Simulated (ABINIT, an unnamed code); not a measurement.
# Calculated records

**SrLiCl3 (Pm-3m): zone-centre phonons**

It takes space group Pm-3m (No. 221, cubic). The conventional cell has a = 5.477 Å, b = 5.477 Å, c = 5.477 Å, α = 90.00°, β = 90.00°, γ = 90.00°. Nearest to Li lie 12 Cl at 3.87 Å. Nearest to Sr lie 6 Cl at 2.74 Å. Nearest to Cl lie 2 Sr at 2.74 Å. Farther neighbours and most contacts between anions are not listed.

```
method                                                                 : DFT LDA, scalar-relativistic, plane waves, PseudoDojo norm-conserving pseudopotentials
program                                                                : ABINIT 10.8.3
settings of one run                                                    : cutoff 33 Ha, 4×4×4 k-mesh, nonlocal form spherical harmonics, fixed occupations, q point (0, 0, 0), field response on, tolvrs 1.00e-10
notes                                                                  : The structure was built from a prototype and need not be the compound’s stable phase. These are harmonic frequencies at zero temperature: anharmonic shifts and linewidths and thermal expansion are left out.
space group after relaxation                                           : Pm-3m
volume per atom                                                        : 32.9 Å³
highest optical zone-centre mode (no LO-TO term)                       : 279.9 cm⁻¹
lowest optical zone-centre mode                                        : -175.7 cm⁻¹
highest mode moved by the LO-TO term                                   : 323.2 cm⁻¹
mean high-frequency dielectric constant                                : 2.53
largest Born charge in size (third of the trace)                       : 2.36 e
imaginary optical modes at the zone centre (no q mesh in this session) : yes
```

At the LDA level the optical modes of SrLiCl3 (Pm-3m) at the zone centre (no LO-TO term) run from 176i to 280 cm⁻¹, so the structure is a saddle point, with 6 modes beyond 10i cm⁻¹ there. Along the directions run, the highest mode that the macroscopic field moves lies at 323 cm⁻¹.

Wall times in the study that this comes from, which may hold more runs than are used here (LDA, SrLiCl3, 5 atoms, k-mesh 4×4×4), on shared hosts:

| program | run | cutoff | hardware | runs | wall time |
| --- | --- | --- | --- | --- | --- |
| unnamed code | SCF | 898 eV | 4 threads of Intel Xeon Platinum 8375C at 2.90GHz (Ice Lake) | 1 | 5.9 s |
| unnamed code | cell relaxation | 898 eV | 4 threads of Intel Xeon Platinum 8375C at 2.90GHz (Ice Lake) | 2 | 4.4 to 16 s each |

Each time is that of one step. Some steps read the files of earlier runs, which need not all be listed here.

[Host names and launcher messages were left out of these logs when they were recorded.]

[Logs are printed without paths, hosts, clocks, repeated set-up lines and the standing remarks that a program may print on its own settings, such as how far it seeks lower states.]

[Hosts, paths, dates, database ids (printed as entryN), source tags and the programs' standing remarks are cut or masked in the printed files.]
